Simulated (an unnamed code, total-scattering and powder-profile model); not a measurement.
# Ni3SnAs: G(r) from the structure

Space group Pm-3m (no. 221), a = 4.3364 Å.

```
site  atom    x    y    z
  1a    Sn    0    0    0
  1b    As  1/2  1/2  1/2
  3c    Ni  1/2  1/2    0
```

The structure is made up (other elements in a known structure type) and was relaxed with DFT (PBEsol) in that symmetry; it need not be stable.

G(r) = 4πr[ρ(r) − ρ₀] is calculated in real space: each pair gives a Gaussian of variance (Ui + Uj)(1 − δ₂/r² + Qbroad²r²) and weight bi bj/⟨b⟩², damped by exp(−(Qdamp r)²/2) and cut at Qmax. Settings: neutron weights, Uiso Sn 0.0083, As 0.0086, Ni 0.0098 Å², Qmax 35 Å⁻¹, Qdamp 0.006 Å⁻¹, Qbroad 0.017 Å⁻¹, δ₂ 2.5 Å², r up to 10.0 Å.

Q: Where are the maxima of G(r), and which pairs make the first ones?

| maximum (Å) | G (Å⁻²) | heaviest pairs near it |
| --- | --- | --- |
| 2.17 | 2.5 | As–Ni 2.168 Å, 6 per As on average |
| 3.07 | 9.4 | Ni–Ni 3.066 Å, 8 per Ni on average; Sn–Ni 3.066 Å, 12 per Sn on average |
| 3.75 | -1.3 | Sn–As 3.755 Å, 8 per Sn on average |

Weights bi bj/⟨b⟩² an atom pair: Sn–Sn 0.51, Sn–As 0.54, Sn–Ni 0.84, As–As 0.57, As–Ni 0.89, Ni–Ni 1.39.

Maxima of clear prominence from the shortest distance on, r in Å (G in Å⁻²): 2.17 (2.5), 3.07 (9.4), 3.75 (-1.3), 4.33 (1.2), 4.85 (1.7), 5.31 (8.1), 6.14 (1.5), 6.85 (4.1), 8.11 (9.4), 9.17 (4.3), 9.74 (1.6).

```text
 0.90  -0.69   1.05  -0.81   1.20  -0.92   1.35  -1.04
 1.50  -1.16   1.65  -1.27   1.80  -1.39   1.95  -1.23
 2.10   1.61   2.25   1.13   2.40  -1.66   2.55  -1.96
 2.70  -1.98   2.85   0.02   3.00   7.73   3.15   6.72
 3.30  -0.86   3.45  -2.54   3.60  -2.12   3.75  -1.35
 3.90  -2.26   4.05  -2.67   4.20  -0.67   4.35   1.12
 4.50  -1.32   4.65  -1.69   4.80   1.39   4.95   0.46
 5.10   0.27   5.25   6.92   5.40   5.52   5.55  -1.90
 5.70  -4.19   5.85  -3.84   6.00  -0.88   6.15   1.45
 6.30  -0.56   6.45   0.03   6.60   0.25   6.75   2.44
 6.90   3.65   7.05  -0.91   7.20  -2.71   7.35  -2.98
 7.50  -2.19   7.65  -2.42   7.80  -1.33   7.95   3.46
 8.10   9.44   8.25   2.96   8.40  -4.49   8.55  -4.99
 8.70  -3.45   8.85  -0.98   9.00   1.84   9.15   4.24
 9.30   1.68   9.45  -2.16   9.60  -0.28   9.75   1.60
 9.90   0.67
```
(pairs of r in Å and G in Å⁻²)

Cost of the run (unnamed code, cell relaxation, PBEsol, spin-polarised, Ni3SnAs, 5 atoms, k-mesh 6×6×6, cutoff 420 eV): 14 s of wall time on 4 threads of Arm Neoverse V2, shared host.

[Logs are printed without paths, hosts, clocks, repeated set-up lines and the standing remarks that a program may print on its own settings, such as how far it seeks lower states.]

[A formula made up here can match a known compound.]
